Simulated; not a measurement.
# Fe(100) / 1 layer Ag(100) / Fe(100): resistance against film thickness, part 3 of 3

Aim: what a thin film of another metal adds to the resistance, first Fe(100) / 1 layer Ag(100) / Fe(100).

unnamed code; plane-wave DFT, PBEsol, PAW files, collinear spin; ballistic transport by layer matching (Landauer), zero bias; PAW set soft_1.

So far. Step 5 (With 7 layers, k-mesh 13×13×1, film layers 7): The conductance of the junction is 4.4e14 S/m², 1.4 % under the 4.5e14 S/m² of the last finished run, within the error estimates, leads' steps apart, of 6.4 and 6.2 %.

## (6) With 9 layers, k-mesh 13×13×1, film layers 9

The stack now holds 9 film layers; the k-mesh follows the cell, and the energies span -0.27 to 0.27 eV.

System of this step: Fe(100) / 9 layers Ag(100) / Fe(100). The cell holds 22 atoms: 13 Fe and 9 Ag. Its edges and angles: a = 2.866 Å, b = 2.866 Å, c = 37.315 Å, α = 90.0°, β = 90.0°, γ = 90.0°. It derives from Fe and Ag. Regions: lead, 13 atoms (13 Fe); films, 9 atoms (9 Ag). The structure is stacked along c, and the current runs across the ab planes.

input.yaml

```yaml
crystal:
  lattice:
    - [2.8665, 0.0, 0.0]
    - [0.0, 2.8665, 0.0]
    - [0.0, 0.0, 37.314857259]
  atoms:
    - { symbol: Fe, position: [0.0, 0.0, 0.0192048169], spin: 3.0 }
    - { symbol: Fe, position: [0.5, 0.5, 0.0576144506], spin: 3.0 }
    - { symbol: Fe, position: [0.0, 0.0, 0.0960240843], spin: 3.0 }
    - { symbol: Fe, position: [0.5, 0.5, 0.1344337181], spin: 3.0 }
    - { symbol: Fe, position: [0.0, 0.0, 0.1728433518], spin: 3.0 }
    - { symbol: Fe, position: [0.5, 0.5, 0.2112529855], spin: 3.0 }
    - { symbol: Ag, position: [0.0, 0.0, 0.2582730669] }
    - { symbol: Ag, position: [0.5, 0.5, 0.313903596] }
    - { symbol: Ag, position: [0.0, 0.0, 0.369534125] }
    - { symbol: Ag, position: [0.5, 0.5, 0.4251646541] }
    - { symbol: Ag, position: [0.0, 0.0, 0.4807951831] }
    - { symbol: Ag, position: [0.5, 0.5, 0.5364257122] }
    - { symbol: Ag, position: [0.0, 0.0, 0.5920562412] }
    - { symbol: Ag, position: [0.5, 0.5, 0.6476867703] }
    - { symbol: Ag, position: [0.0, 0.0, 0.7033172994] }
    - { symbol: Fe, position: [0.5, 0.5, 0.7503373808], spin: 3.0 }
    - { symbol: Fe, position: [0.0, 0.0, 0.7887470145], spin: 3.0 }
    - { symbol: Fe, position: [0.5, 0.5, 0.8271566482], spin: 3.0 }
    - { symbol: Fe, position: [0.0, 0.0, 0.8655662819], spin: 3.0 }
    - { symbol: Fe, position: [0.5, 0.5, 0.9039759157], spin: 3.0 }
    - { symbol: Fe, position: [0.0, 0.0, 0.9423855494], spin: 3.0 }
    - { symbol: Fe, position: [0.5, 0.5, 0.9807951831], spin: 3.0 }
magnetization:
  spin_polarized: true
kpoints:
  mp_grid: { grid: [13, 13, 1] }
hamiltonian:
  xc: pbesol
  pseudopotentials: { kind: paw, paw: { folder: soft_1 }, xc_functional: pbe }
scf:
  occupations: { method: fermi_dirac, width: 0.1 }
output:
  transmission:
    leads: [[0, 1]]
    kmesh: [26, 26]
    e_range: [-0.27, 0.27]
    de: 0.036
  write_potential: true
  write_density: true
  volumetric_format: npy
```

The run is started by

```sh
dft run input.yaml --threads 4 --pin off --max-ram 8192MiB --backend cpu --events-out ev --progress --plain --runs-dir out
```

Numbers of over 12 decimals in the logs are rounded to 6 here.

Log:

```text
[...]
Crystal: 22 atoms, lattice volume = 306.610 Å³
Basis set: ecut = 420 eV, 5993 PW (Γ)
Bands: 251, of which v1, the nominal top of the filled ones, is band 190 counted from 1 (189 counted from 0)
Symmetry: 16 space group operations
[...]
k-points: 28 of 169
[...]
Starting moments: Σ|m| = 39 μB on 13 of 22 sites
[...]
points     : 105, standing for a mesh of 26 x 26
[...]
filled         : 14.9 meV over the level at which it is neutral
    channels       : 1.979290e0 up, 9.082840e-1 down
[...]
slowest decay  : 0.0507 /Å at (0.4615, 0.1154)
  junction   : crystal 0 to crystal 0, 0.00 to 34.45 Å
    transmission   : 8.207552e-1 up, 1.171384e-1 down
[...]
resistance     : 1.3850e-3 Ω µm² beyond half of each lead's own
[key lines of the parts left out:]
SCF converged after 24 iterations
Magnetization: 30.5889 μB (204.7945 up, 174.2055 down)
Free energy (F): -125534.322052 eV
Fermi energy:    17.345968 eV
```

Run time: 9.7 min. Hardware: 4 threads of Arm Neoverse V1, shared host; peak memory 3.7 GiB.

This step gave:

```yaml
free_energy: -125534.3221 eV
energy_at_zero_smearing: -125534.0508 eV
fermi_energy: 17.35 eV
magnetization: 30.59 μB
absolute_magnetization: 32.03 μB
step_of_the_lead_s_potential: 5.5 meV
estimated_errors_of_the_lead_s_conductance: 0, 2.9, 1.4 % (band edges, k-mesh, distance from neutral)
lead_conductance_per_cell: 1.439 G₀
conductance_of_the_junction: 4.44e14 S/m²
junction_conductance_per_cell: 0.4707 G₀
estimated_errors_of_the_junction_s_conductance: 0.1, 0.1, 7.6, 2.4, 0 % (energy step, band edges, k-mesh, leads' steps, distance from neutral)
area_resistance_that_the_stack_adds_contact_term_taken_off_spin_by_spin: 1.385 fΩ m²
```

Per spin. Table of transmission, zone mean by energy, zero at the Fermi level:

```
energy (eV)   T up  T down
     -0.270  0.704   0.256
     -0.234  0.689   0.228
     -0.198  0.701   0.204
     -0.162  0.723   0.170
     -0.126  0.727   0.144
     -0.090  0.771   0.132
     -0.054  0.801   0.138
     -0.018  0.805   0.141
      0.018  0.821   0.117
      0.054  0.825   0.115
      0.090  0.829   0.117
      0.126  0.836  0.0991
      0.162  0.837  0.0972
      0.198  0.827   0.137
      0.234  0.836   0.132
      0.270  0.834   0.133
```

The conductance of the junction is 4.4e14 S/m², 0.84 % over the 4.4e14 S/m² of the last finished run, within the error estimates, leads' steps apart, of 6.2 and 7.6 %.

## (7) Cost and result by level

Times are for 4 threads of Arm Neoverse V1, shared host. Results by setting:

```
no.  film layers  area resistance that the stack adds (contact term taken off, spin by spin) (fΩ m²)  conductance of the junction (S/m²)     time  memory (GiB)
  1            1                                                                               1.094                             5.35e14   12 min           2.4
  2            3                                                                               1.326                             4.65e14  6.1 min           2.0
  3            5                                                                               1.374                             4.46e14  6.8 min           2.5
  4            7                                                                               1.400                             4.40e14  8.1 min           3.1
  5            9                                                                               1.385                             4.44e14  9.7 min           3.7
```

## (8) With 3 layers

The same run once more with an input made wrong on purpose.

This step: plane-wave DFT, PBEsol, PAW files, collinear spin; ballistic transport by layer matching (Landauer), zero bias; changed: magnetization = {"spin_polarized": true, "spin_orbit": true}, hamiltonian.pseudopotentials = {"kind": "nc"}, scf.max_iter = 60.

System of this step: Fe(100) / 3 layers Ag(100) / Fe(100). The cell holds 16 atoms: 13 Fe and 3 Ag. Cell: a = 2.866 Å, b = 2.866 Å, c = 24.860 Å, α = 90.0°, β = 90.0°, γ = 90.0°. It derives from Fe and Ag. Regions: lead, 13 atoms (13 Fe); films, 3 atoms (3 Ag). The structure is stacked along c, and the current runs across the ab planes.

input.yaml

```yaml
crystal:
  lattice:
    - [2.8665, 0.0, 0.0]
    - [0.0, 2.8665, 0.0]
    - [0.0, 0.0, 24.859785753]
  atoms:
    - { symbol: Fe, position: [0.0, 0.0, 0.0288266764], spin: 3.0 }
    - { symbol: Fe, position: [0.5, 0.5, 0.0864800293], spin: 3.0 }
    - { symbol: Fe, position: [0.0, 0.0, 0.1441333821], spin: 3.0 }
    - { symbol: Fe, position: [0.5, 0.5, 0.201786735], spin: 3.0 }
    - { symbol: Fe, position: [0.0, 0.0, 0.2594400879], spin: 3.0 }
    - { symbol: Fe, position: [0.5, 0.5, 0.3170934407], spin: 3.0 }
    - { symbol: Ag, position: [0.0, 0.0, 0.387671186] }
    - { symbol: Ag, position: [0.5, 0.5, 0.4711733236] }
    - { symbol: Ag, position: [0.0, 0.0, 0.5546754612] }
    - { symbol: Fe, position: [0.5, 0.5, 0.6252532064], spin: 3.0 }
    - { symbol: Fe, position: [0.0, 0.0, 0.6829065593], spin: 3.0 }
    - { symbol: Fe, position: [0.5, 0.5, 0.7405599121], spin: 3.0 }
    - { symbol: Fe, position: [0.0, 0.0, 0.798213265], spin: 3.0 }
    - { symbol: Fe, position: [0.5, 0.5, 0.8558666179], spin: 3.0 }
    - { symbol: Fe, position: [0.0, 0.0, 0.9135199707], spin: 3.0 }
    - { symbol: Fe, position: [0.5, 0.5, 0.9711733236], spin: 3.0 }
magnetization:
  spin_polarized: true
  spin_orbit: true
kpoints:
  mp_grid: { grid: [13, 13, 1] }
hamiltonian:
  xc: pbesol
  pseudopotentials: { kind: nc }
scf:
  occupations: { method: fermi_dirac, width: 0.1 }
  max_iter: 60
output:
  transmission:
    leads: [[0, 1]]
    kmesh: [26, 26]
    e_range: [-0.27, 0.27]
    de: 0.036
  write_potential: true
  write_density: true
  volumetric_format: npy
```

Log:

```text
Error: 2 input errors — fix all and re-run
  1. inconsistent input (magnetization.spin_orbit, magnetization.noncollinear): true requires noncollinear: true — spin–orbit coupling acts on 2-spinor wavefunctions; set both flags
  2. inconsistent input (magnetization.spin_orbit, hamiltonian.pseudopotentials.kind): true requires a fully-relativistic hamiltonian.pseudopotentials.kind (nc_fr or paw_fr), or kind: all_electron without datasets and paw, which then solves Dirac's equation on LAPW. paw_fr resolves this project's PAW files (source: dft) by j as it reads them
```

Elapsed: 0.02 s, on 4 threads; peak memory 0.032 GiB.

The program refused the input before any cycle.

The program's message: “Error: 2 input errors — fix all and re-run”

The change that led to it: magnetization and hamiltonian.pseudopotentials = {"kind": "nc"}.

## (9) What came out

- area resistance, 1 layer: 1.09 fΩ m²
- area resistance, 3 layers: 1.33 fΩ m²
- area resistance, 5 layers: 1.37 fΩ m²
- area resistance, 7 layers: 1.40 fΩ m²
- area resistance, 9 layers: 1.39 fΩ m²

In words: The stack adds 1.1 fΩ m² with 1 layer and 1.4 fΩ m² with 9. From 3 layers on no step exceeds the two runs' error estimates together, as expected where only the two interfaces scatter; half the mean, 0.69 fΩ m², is a rough coherent figure for one interface. Atoms sit on ideal sites and aren't relaxed. One magnetic start was tried, and the two spins conduct in parallel without mixing. The program's estimate of the error from the leads' steps alone runs to 104 %, although the steps are small; only longer leads would test it. Ag(100) is compressed by 0.79 % in plane to fit Fe(100).

[Logs are printed without paths, hosts, clocks, repeated set-up lines and the standing remarks that a program may print on its own settings, such as how far it seeks lower states.]

[Hosts, paths, dates, database ids (printed as entryN), source tags and the programs' standing remarks are cut or masked in the printed files.]
